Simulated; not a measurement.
# Stack of NbSi2As4 under arsenene, shifted by a third of the diagonal in a perpendicular field, part 3 of 4

What dipole does a perpendicular field induce in the stack of NbSi2As4 under arsenene, shifted by a third of the diagonal? A positive field points along +c.

Plane-wave DFT, PBE-D3(BJ), built-in PAW.

So far. Step 8 (Atoms held, field 0.3 V/Å): The dipole is 0.331 e·Å, 0.315 e·Å from its value without field.

## 9. Response, atoms held

This step: plane-wave DFT, PBE-D3(BJ), built-in PAW; response to a field along the normal, atoms held.

The dipoles give the slope, and the difference of two potentials shows where the field is screened.

Numbers from this step:

```yaml
equivalent_conductor_thickness_p_eps_0ae: 16.75 Å
distance_between_the_outer_atoms: 15.03 Å
```

The dipole of the cell by applied field:

| applied field (V/Å) | dipole of the cell (e·Å) |
| --- | --- |
| -0.050 | -0.0364 |
| 0.000 | 0.0157 |
| 0.050 | 0.0680 |
| 0.100 | 0.120 |
| 0.200 | 0.225 |
| 0.300 | 0.331 |

Local field over the applied field, running mean. From the potentials at -0.05 and 0.05 V/Å; running mean over 2.5 Å. Table of local field over applied field by z:

z (Å), local field over applied field and a bar:
```
        5      0.994 ##############################
        6      0.953 #############################
        7      0.760 #######################
        8      0.413 ############
        9      0.109 ###
       10      0.050 #
       11      0.064 ##
       12      0.045 #
       13      0.023 
       14      0.010 
       15      0.014 
       16      0.022 
       17      0.031 #
       18      0.025 
       19      0.052 #
       20      0.179 #####
       21      0.230 #######
       22      0.131 ####
       23      0.026 #
       24      0.087 ##
       25      0.383 ###########
       26      0.732 ######################
       27      0.940 ############################
       28      0.990 ##############################
```

Electrons, planar mean, per unit field. Table of induced electron density by z:

| z (Å) | induced electron density (e/Å³ per V/Å) |
| --- | --- |
| 4.5 | 8.6e-6 |
| 5.0 | 2.7e-5 |
| 5.5 | 8.1e-5 |
| 6.0 | 2.3e-4 |
| 6.5 | 6.0e-4 |
| 7.0 | 0.00143 |
| 7.5 | 0.00285 |
| 8.0 | 0.00353 |
| 8.5 | 0.00140 |
| 9.0 | 6.1e-4 |
| 9.5 | 6.9e-4 |
| 10.0 | -9.9e-4 |
| 10.5 | -9.0e-4 |
| 11.0 | 6.0e-4 |
| 11.5 | 3.0e-4 |
| 12.0 | 8.5e-5 |
| 12.5 | 5.7e-4 |
| 13.0 | 1.3e-4 |
| 13.5 | -8.7e-4 |
| 14.0 | 3.4e-4 |
| 14.5 | 4.3e-4 |
| 15.0 | -1.1e-4 |
| 15.5 | -1.9e-4 |
| 16.0 | 2.0e-5 |
| 16.5 | -3.6e-4 |
| 17.0 | -3.1e-4 |
| 17.5 | 6.5e-4 |
| 18.0 | 3.9e-4 |
| 18.5 | -3.6e-4 |
| 19.0 | -1.3e-4 |
| 19.5 | -9.1e-4 |
| 20.0 | -0.00181 |
| 20.5 | -7.9e-4 |
| 21.0 | 5.6e-4 |
| 21.5 | 0.00146 |
| 22.0 | 9.9e-4 |
| 22.5 | 8.7e-4 |
| 23.0 | 3.5e-4 |
| 23.5 | -5.7e-4 |
| 24.0 | -6.3e-4 |
| 24.5 | -0.00124 |
| 25.0 | -0.00334 |
| 25.5 | -0.00293 |
| 26.0 | -0.00159 |
| 26.5 | -7.2e-4 |
| 27.0 | -3.0e-4 |
| 27.5 | -1.2e-4 |
| 28.0 | -4.5e-5 |
| 28.5 | -1.6e-5 |

By hand: between -0.05 and 0.05 V/Å the dipole changes by 0.1044 e·Å, a slope of 1.044 e·Å²/V. A perfect conductor of thickness t has p = ε₀AEt, so t = 180.95 × 1.044 / 11.291 = 16.74 Å (e/ε₀ = 180.95 V·Å, A in Å²).

The induced dipole is that of a conductor 16.75 Å thick.

## 10. Relaxing in the field, field 0.1 V/Å

This step: plane-wave DFT, PBE-D3(BJ), built-in PAW.

Now the atoms may follow the field. A weak field makes forces of meV/Å to tens of meV/Å, so the force tolerance is set well below the usual one.

Contents of input.yaml:

```yaml
crystal:
  lattice:
    - [3.6107762177, 0.0, 0.0]
    - [-1.8053881088, 3.1270239319, 0.0]
    - [0.0, 0.0, 33.0310422351]
  atoms:
    - { symbol: As, position: [0.0, 0.0, 0.2724709664] }
    - { symbol: Si, position: [0.3333333333, 0.6666666667, 0.3060359948] }
    - { symbol: As, position: [0.3333333333, 0.6666666667, 0.3768670289] }
    - { symbol: Nb, position: [0.0, 0.0, 0.4241028491] }
    - { symbol: As, position: [0.3333333333, 0.6666666667, 0.4710817092] }
    - { symbol: Si, position: [0.3333333333, 0.6666666667, 0.5419154991] }
    - { symbol: As, position: [0.0, 0.0, 0.5754979636] }
    - { symbol: As, position: [0.0, 0.0, 0.6855541615] }
    - { symbol: As, position: [0.6666666667, 0.3333333333, 0.7275290336] }
kpoints:
  mp_grid: { grid: [12, 12, 1] }
hamiltonian:
  xc: pbe
  dispersion: d3bj
scf:
  occupations: { method: fermi_dirac, width: 0.05 }
  convergence: { dr2_threshold: 1.0e-10 }
efield:
  axis: 3
  dipole_correction: true
  ramp_position: 0.9664
  ramp_width: 0.0672
  amplitude: 0.1
relax:
  f_tol: 0.001
  max_steps: 60
output:
  write_potential: true
  write_density: true
  volumetric_format: npy
```

The run is started by

```console
$ dft run input.yaml --threads 4 --pin off --max-ram 12288MiB --backend cpu --events-out ev --progress --plain --runs-dir out
```

Numbers of over 12 decimals in the logs are rounded to 6 here.

The program printed:

```text
[...]
Crystal: 9 atoms, lattice volume = 372.953 Å³
Basis set: ecut = 420 eV, 7191 PW (Γ), exchange–correlation on 50×50×450 points (8 copies of the dense FFT grid, shifted against one another)
Bands: 67, of which v1, the nominal top of the filled ones, is band 56 counted from 1 (55 counted from 0)
Symmetry: 6 space group operations
[...]
k-points: 19 of 144 (time reversal used)
[...]
SCF iter   1: F=—  HF=-34966.384555 eV  |F-HF|=—  |Δ(HF+E_count)|=         —  Δρ=3.26e-2  dr2=6.47e0  ethr=3.10e-3  p=0.109 e·Å  D=5.30e-2 V/Å  ΔV_dip=-1.75 eV  dr2_dipole=3.76e-1  V_vac-E_F(+/−)=6.75/5.49 eV  ⟨swp⟩=8.4  Hψ=5251  notcnv=0  defer=1
[...]
SCF iter  15: F=-34965.004522 eV  HF=-34965.004522 eV  |F-HF|=7.28e-11  |Δ(HF+E_count)|=  1.89e-10  Δρ=3.31e-8  dr2=6.51e-12  ethr=1.00e-12  p=0.120 e·Å  D=5.84e-2 V/Å  ΔV_dip=-1.93 eV  dr2_dipole=8.77e-14  V_vac-E_F(+/−)=5.42/4.33 eV  ⟨swp⟩=6.6  Hψ=5349  notcnv=0
SCF 1 converged in 15 iterations: F = -34965.004522 eV  dr2 = 6.51e-12
[...]
relax step   1: F+E_penalty+E_count = -34965.00452164 eV  Δ(F+E_penalty+E_count) = +0.000e0 eV  max|allowed force component| = 1.541e-2 eV/Å  Δτ_max = 0.0000 Å  (15 SCF iters, accepted)
[...]
SCF iter   9: F=-34965.004530 eV  HF=-34965.004530 eV  |F-HF|=7.35e-10  |Δ(HF+E_count)|=   1.17e-9  Δρ=1.11e-7  dr2=6.96e-11  ethr=1.00e-12  p=0.121 e·Å  D=5.87e-2 V/Å  ΔV_dip=-1.94 eV  dr2_dipole=5.89e-12  V_vac-E_F(+/−)=5.41/4.34 eV  ⟨swp⟩=6.0  Hψ=6885  notcnv=0
SCF 2 converged in 9 iterations: F = -34965.004530 eV  dr2 = 6.96e-11
relax step   2: F+E_penalty+E_count = -34965.00452992 eV  Δ(F+E_penalty+E_count) = -8.280e-6 eV  max|allowed force component| = 3.965e-3 eV/Å  Δτ_max = 0.0117 Å  (9 SCF iters, accepted)
SCF iter   1: F=—  HF=-34965.004551 eV  |F-HF|=—  |Δ(HF+E_count)|=         —  Δρ=2.33e-4  dr2=9.38e-5  ethr=8.95e-7  p=0.121 e·Å  D=5.87e-2 V/Å  ΔV_dip=-1.94 eV  dr2_dipole=2.79e-7  V_vac-E_F(+/−)=5.41/4.34 eV  ⟨swp⟩=2.9  Hψ=2864  notcnv=0  defer=73
[...]
SCF iter   9: F=-34965.004544 eV  HF=-34965.004544 eV  |F-HF|=4.37e-10  |Δ(HF+E_count)|=  7.28e-10  Δρ=7.18e-8  dr2=2.36e-11  ethr=1.00e-12  p=0.121 e·Å  D=5.86e-2 V/Å  ΔV_dip=-1.94 eV  dr2_dipole=9.15e-13  V_vac-E_F(+/−)=5.42/4.34 eV  ⟨swp⟩=7.2  Hψ=6321  notcnv=0
SCF 3 converged in 9 iterations: F = -34965.004544 eV  dr2 = 2.36e-11
relax step   3: F+E_penalty+E_count = -34965.00454415 eV  Δ(F+E_penalty+E_count) = -1.423e-5 eV  max|allowed force component| = 3.418e-3 eV/Å  Δτ_max = 0.0069 Å  (9 SCF iters, accepted)
[...]
relax step   4: F+E_penalty+E_count = -34965.00454494 eV  Δ(F+E_penalty+E_count) = -7.827e-7 eV  max|allowed force component| = 1.303e-3 eV/Å  Δτ_max = 0.0003 Å  (8 SCF iters, accepted)
SCF iter   1: F=—  HF=-34965.004528 eV  |F-HF|=—  |Δ(HF+E_count)|=         —  Δρ=6.05e-6  dr2=1.24e-7  ethr=1.41e-9  p=0.121 e·Å  D=5.86e-2 V/Å  ΔV_dip=-1.94 eV  dr2_dipole=1.92e-8  V_vac-E_F(+/−)=5.42/4.34 eV  ⟨swp⟩=2.0  Hψ=2060  notcnv=0  defer=73
[...]
SCF iter   6: F=-34965.004545 eV  HF=-34965.004545 eV  |F-HF|=1.82e-10  |Δ(HF+E_count)|=  6.11e-10  Δρ=7.34e-8  dr2=6.93e-11  ethr=1.00e-12  p=0.121 e·Å  D=5.86e-2 V/Å  ΔV_dip=-1.94 eV  dr2_dipole=3.10e-11  V_vac-E_F(+/−)=5.42/4.34 eV  ⟨swp⟩=6.2  Hψ=6743  notcnv=0
SCF 5 converged in 6 iterations: F = -34965.004545 eV  dr2 = 6.93e-11
relax step   5: F+E_penalty+E_count = -34965.00454504 eV  Δ(F+E_penalty+E_count) = -1.067e-7 eV  max|allowed force component| = 1.397e-4 eV/Å  Δτ_max = 0.0002 Å  (6 SCF iters, accepted)
[...]
the band table was solved once a step of the walk had ended and its energy, with any forces and stress, was formed, with the checks that follow a solve (6169 applications of the Hamiltonian). They found nothing against the state; the energy, forces and stress were not computed again (output.eigenvalues in the input reference)
SCF converged after 6 iterations
Free energy (F): -34965.004545 eV
[...]
Internal energy: -34964.978789 eV  (E = F + TS)
E sigma→0 (E₀):  -34964.991667 eV
Entropy (-TS):   -0.025756 eV (-2.862 meV/atom)
Fermi energy:    2.544701 eV
Dipole field:    D = 0.058586 V/Å  (p = 0.120750 e·Å, saw-weighted, corrected)
Work function:   not extracted (applied field tilts the vacuum); planar V_es + V_field profile in the machine report
[...]
--- Forces (eV/Å), atoms counted from 1 ---
  atom   1  As    -0.00000000    -0.00000000     0.00000619
  atom   2  Si    -0.00000000     0.00000000    -0.00000247
  atom   3  As     0.00000000    -0.00000000     0.00003068
  atom   4  Nb    -0.00000000    -0.00000000    -0.00011037
  atom   5  As    -0.00000000    -0.00000000     0.00007556
  atom   6  Si    -0.00000000     0.00000000    -0.00000332
  atom   7  As    -0.00000000    -0.00000000     0.00000706
  atom   8  As     0.00000000     0.00000000     0.00013723
  atom   9  As    -0.00000000    -0.00000000    -0.00013963
  max |Σ_I F_I| component: 9.21e-7 eV/Å
--- Band table (eV; the first three rows and the last of 19) ---
  k-point 0: bands = [... 52 lower, 1.9918, 2.3124, 2.3124, 2.8555, 4.0146, 5.0697, 5.1721, 5.4440, ... 7 higher]
  k-point 1: bands = [... 52 lower, 1.8761, 2.1728, 2.1856, 2.8741, 4.5882, 5.1477, 5.2075, 5.4159, ... 7 higher]
  k-point 2: bands = [... 52 lower, 1.6970, 1.8470, 1.9842, 2.7228, 4.2409, 4.7438, 4.8025, 5.6772, ... 7 higher]
  k-point 18: bands = [... 52 lower, 0.1909, 1.1266, 1.8550, 3.1813, 3.8613, 4.1512, 4.2652, 4.3979, ... 7 higher]
--- Relaxed structure (5 steps of the walk, 5 accepted, 0 SCFs on fresh bases) ---
  F+E_penalty+E_count = -34965.00454504 eV   max|allowed force component| = 1.397e-4 eV/Å
  atoms:
    - { symbol: As, position: [-8.251682744085626e-18, -2.561319506289487e-17, 0.272512] }
    - { symbol: Si, position: [0.333333, 0.666667, 0.306093] }
    - { symbol: As, position: [0.333333, 0.666667, 0.376893] }
[...]
- { symbol: As, position: [0.333333, 0.666667, 0.471102] }
    - { symbol: Si, position: [0.333333, 0.666667, 0.541973] }
[...]
- { symbol: As, position: [0.666667, 0.333333, 0.727374] }
```

The job ended after 40 s (4 threads of AMD EPYC 7R13 (Zen 3), shared host; peak memory 1.1 GiB; 2.6 min of CPU time).

The steps of the relaxation:

| step | energy less that of the first step (eV) | largest force component (eV/Å) |
| --- | --- | --- |
| 1 | 0.0000 | 0.0154 |
| 2 | 0.0000 | 0.0040 |
| 3 | 0.0000 | 0.0034 |
| 4 | 0.0000 | 0.0013 |
| 5 | 0.0000 | 0.0001 |

The run keeps the 6 symmetry operations that it works with, so distortions that break them were not tested.

Final coordinates:

```xyz
9
Lattice="3.6108 0.0000 0.0000 -1.8054 3.1270 0.0000 0.0000 0.0000 33.0310" Properties=species:S:1:pos:R:3
As    0.0000    0.0000    9.0014
Si    0.0000    2.0847   10.1106
As    0.0000    2.0847   12.4492
Nb    0.0000    0.0000   14.0100
As    0.0000    2.0847   15.5610
Si    0.0000    2.0847   17.9019
As    0.0000    0.0000   19.0111
As    0.0000    0.0000   22.6397
As    1.8054    1.0423   24.0259
```

This step gave:

| Property | Result |
| --- | --- |
| energy at zero smearing | -34964.9917 eV |
| dipole along the normal | 0.1207 e·Å |

The relaxation took 5 steps and lowered the energy by 2.3e-5 eV; the largest force on the free atoms ends at 1.4e-4 eV/Å.

The dipole is 0.121 e·Å, 0.105 e·Å from its value without field.

## 11. Field on, atoms free, field -0.1 V/Å

The opposite sign, again from the field-free geometry; the difference of the two cancels what relaxes without a field.

input.yaml, as its differences from that of step 10:

```diff
@@ -28,3 +28,3 @@
   ramp_width: 0.0672
-  amplitude: 0.1
+  amplitude: -0.1
 relax:
```

The program printed:

```text
[...]
Crystal: 9 atoms, lattice volume = 372.953 Å³
Basis set: ecut = 420 eV, 7191 PW (Γ), exchange–correlation on 50×50×450 points (8 copies of the dense FFT grid, shifted against one another)
Bands: 67, of which v1, the nominal top of the filled ones, is band 56 counted from 1 (55 counted from 0)
Symmetry: 6 space group operations
[...]
- { symbol: As, position: [0.333333, 0.666667, 0.376837] }
    - { symbol: Nb, position: [-8.198265996189924e-18, -2.555977831499867e-17, 0.424065] }
    - { symbol: As, position: [0.333333, 0.666667, 0.471059] }
    - { symbol: Si, position: [0.333333, 0.666667, 0.541874] }
    - { symbol: As, position: [-8.202176165291884e-18, -2.556368848410067e-17, 0.575466] }
[...]
- { symbol: As, position: [0.666667, 0.333333, 0.727663] }
[key lines of the parts left out:]
SCF converged after 6 iterations
Free energy (F): -34965.001375 eV
Fermi energy:    2.582468 eV
Dipole field:    D = -0.043105 V/Å  (p = -0.088843 e·Å, saw-weighted, corrected)
```

Elapsed: 39 s, on 4 threads; peak memory 1.1 GiB.

No atom moved by 0.005 Å in the relaxation.

This step gave:

* energy at zero smearing: -34964.9884 eV
* dipole along the normal: -0.08884 e·Å

The relaxation took 5 steps and lowered the energy by 1.3e-5 eV; the largest force on the free atoms ends at 1.5e-4 eV/Å.

The dipole is -0.0888 e·Å, -0.105 e·Å from its value without field.

## 12. Response, atoms relaxed

This step: plane-wave DFT, PBE-D3(BJ), built-in PAW; response to a field along the normal, atoms relaxed.

The same analysis on the two relaxed runs holds the ionic part too; their mesh is coarser, so small differences from the held value can come from that.

This step gave:

- equivalent conductor thickness p/(ε₀AE): 16.79 Å
- distance between the outer atoms: 15.04 Å

Dipole of the cell against applied field:

| applied field (V/Å) | dipole of the cell (e·Å) |
| --- | --- |
| -0.1000 | -0.0888 |
| 0.1000 | 0.121 |

The local field over applied field oscillates, so the rows of the table below give means over windows of 1 Å about each position, cut where the curve ends. Its maxima inside the range that stand out by 2 % of the span (Å: value): 10.1: 0.0247, 11.9: 0.212, 14.4: -0.0463, 16.0: 0.186, 17.9: 4.0e-4, 19.8: 0.206, 21.1: 0.297, 22.3: 0.256, 24.4: 0.354, 25.7: 0.616. Its minima: 9.4: -0.111, 10.7: -0.0478, 13.2: -0.0795, 14.8: -0.0820, 17.3: -0.0625, 18.6: -0.138, 20.6: 0.0386, 21.9: 0.0196, 22.9: 0.180, 24.8: 0.191, 26.0: 0.563.

Local field over the applied field, running mean. From the potentials at -0.1 and 0.1 V/Å; running mean over 2.5 Å. The local field over applied field by z; means over each step:

z (Å), local field over applied field and a bar from the least value:
```
        5      0.993 ##############################
        6      0.954 #############################
        7      0.786 ########################
        8      0.473 ###############
        9      0.050 ###
       10     -0.013 #
       11      0.023 ##
       12      0.181 #######
       13     -0.028 #
       14     -0.054 
       15     -0.034 #
       16      0.153 ######
       17      0.001 ##
       18     -0.036 #
       19     -0.027 #
       20      0.153 ######
       21      0.189 #######
       22      0.132 #####
       23      0.198 #######
       24      0.266 #########
       25      0.330 ###########
       26      0.624 ###################
       27      0.905 ###########################
       28      0.987 ##############################
```

Electrons, planar mean, per unit field. The induced electron density by z:

| z (Å) | induced electron density (e/Å³ per V/Å) |
| --- | --- |
| 4.5 | 8.5e-6 |
| 5.0 | 2.6e-5 |
| 5.5 | 7.7e-5 |
| 6.0 | 2.1e-4 |
| 6.5 | 5.3e-4 |
| 7.0 | 0.00116 |
| 7.5 | 0.00177 |
| 8.0 | -7.5e-5 |
| 8.5 | -0.0221 |
| 9.0 | -0.00305 |
| 9.5 | 0.0210 |
| 10.0 | 0.00327 |
| 10.5 | 8.0e-4 |
| 11.0 | 0.00235 |
| 11.5 | -3.0e-4 |
| 12.0 | -0.0195 |
| 12.5 | 0.00709 |
| 13.0 | 0.00862 |
| 13.5 | -0.0151 |
| 14.0 | 2.8e-4 |
| 14.5 | 0.0148 |
| 15.0 | -0.00491 |
| 15.5 | -0.00559 |
| 16.0 | 0.0157 |
| 16.5 | -7.1e-5 |
| 17.0 | -0.00195 |
| 17.5 | -9.5e-4 |
| 18.0 | -0.00401 |
| 18.5 | -0.0213 |
| 19.0 | 4.3e-4 |
| 19.5 | 0.0248 |
| 20.0 | 0.00211 |
| 20.5 | 9.7e-4 |
| 21.0 | 0.00314 |
| 21.5 | 0.00979 |
| 22.0 | 0.0405 |
| 22.5 | 0.103 |
| 23.0 | -0.106 |
| 23.5 | 0.0546 |
| 24.0 | 0.0173 |
| 24.5 | -0.0925 |
| 25.0 | -0.0164 |
| 25.5 | -0.00695 |
| 26.0 | -0.00261 |
| 26.5 | -9.8e-4 |
| 27.0 | -3.7e-4 |
| 27.5 | -1.4e-4 |
| 28.0 | -5.0e-5 |
| 28.5 | -1.8e-5 |

The induced dipole is that of a conductor 16.79 Å thick.

## 13. Varying the input: scf.lower_state_search = "standard"

This step: plane-wave DFT, PBE-D3(BJ), built-in PAW.

A run with a changed input: it repeats the earlier run at 0.05 V/Å with scf.lower_state_search to standard.

input.yaml, as its differences from that of step 11:

```diff
@@ -16,3 +16,6 @@
 kpoints:
-  mp_grid: { grid: [12, 12, 1] }
+  mp_grid: { grid: [18, 18, 1] }
+  band_path:
+    path: [[0, 0, 0], [0.5, 0, 0], [0.33333333, 0.33333333, 0], [0, 0, 0]]
+    npoints: 16
 hamiltonian:
@@ -23,2 +26,3 @@
   convergence: { dr2_threshold: 1.0e-10 }
+  lower_state_search: standard
 efield:
@@ -26,8 +30,5 @@
   dipole_correction: true
-  ramp_position: 0.9664
-  ramp_width: 0.0672
-  amplitude: -0.1
-relax:
-  f_tol: 0.001
-  max_steps: 60
+  ramp_position: 0.97
+  ramp_width: 0.06
+  amplitude: 0.05
 output:
```

The program printed:

```text
[...]
Crystal: 9 atoms, lattice volume = 372.953 Å³
Basis set: ecut = 420 eV, 7191 PW (Γ)
Bands: 67, of which v1, the nominal top of the filled ones, is band 56 counted from 1 (55 counted from 0)
Symmetry: 6 space group operations
[...]
k-points: 37 of 324 (time reversal used)
[...]
SCF iter   1: F=—  HF=-34966.382262 eV  |F-HF|=—  |Δ(HF+E_count)|=         —  Δρ=3.26e-2  dr2=6.47e0  ethr=3.10e-3  p=0.055 e·Å  D=2.65e-2 V/Å  ΔV_dip=-0.87 eV  dr2_dipole=3.78e-1  V_vac-E_F(+/−)=6.47/5.82 eV  ⟨swp⟩=8.3  Hψ=10215  notcnv=0  defer=1
[...]
SCF iter  15: F=-34965.000269 eV  HF=-34965.000269 eV  |F-HF|=3.64e-11  |Δ(HF+E_count)|=  8.00e-11  Δρ=5.35e-8  dr2=3.88e-11  ethr=1.00e-12  p=0.068 e·Å  D=3.30e-2 V/Å  ΔV_dip=-1.09 eV  dr2_dipole=5.22e-12  V_vac-E_F(+/−)=5.10/4.67 eV  ⟨swp⟩=1.3  Hψ=5153  notcnv=0
SCF 1 converged in 15 iterations: F = -34965.000269 eV  dr2 = 3.88e-11
[...]
SCF converged after 15 iterations
Free energy (F): -34965.000269 eV
[...]
Internal energy: -34964.974040 eV  (E = F + TS)
E sigma→0 (E₀):  -34964.987155 eV
Entropy (-TS):   -0.026229 eV (-2.914 meV/atom)
Fermi energy:    2.552240 eV
Dipole field:    D = 0.032998 V/Å  (p = 0.068011 e·Å, saw-weighted, corrected)
Work function:   not extracted (applied field tilts the vacuum); planar V_es + V_field profile in the machine report
[...]
--- Band table (eV; the first three rows and the last of 37) ---
  k-point 0: bands = [... 52 lower, 1.9958, 2.3211, 2.3211, 2.8602, 3.9936, 5.0772, 5.1864, 5.4393, ... 7 higher]
  k-point 1: bands = [... 52 lower, 1.9091, 2.2461, 2.2564, 2.8850, 4.3554, 5.2508, 5.3321, 5.3932, ... 7 higher]
  k-point 2: bands = [... 52 lower, 1.8306, 2.0854, 2.1268, 2.8521, 4.5706, 5.0297, 5.0609, 5.5655, ... 7 higher]
  k-point 36: bands = [... 52 lower, 0.1909, 1.1343, 1.8640, 3.1890, 3.8540, 4.1472, 4.2728, 4.4075, ... 7 higher]
```

Run time: 39 s. Hardware: 4 threads; peak memory 1.5 GiB; 2.5 min of CPU time.

This step gave:

| Quantity | Value |
| --- | --- |
| energy at zero smearing | -34964.9872 eV |
| dipole along the normal | 0.06801 e·Å |

(Part 3 of 4 ends here.)

[Logs are printed without paths, hosts, clocks, repeated set-up lines and the standing remarks that a program may print on its own settings, such as how far it seeks lower states.]

[Hosts, paths, dates, database ids (printed as entryN), source tags and the programs' standing remarks are cut or masked in the printed files.]

[Maps of the electrostatic potential energy from the program leave out the sawtooth potential of an applied field or a dipole correction, so their vacuum need not be flat; planar profiles and work functions include it.]
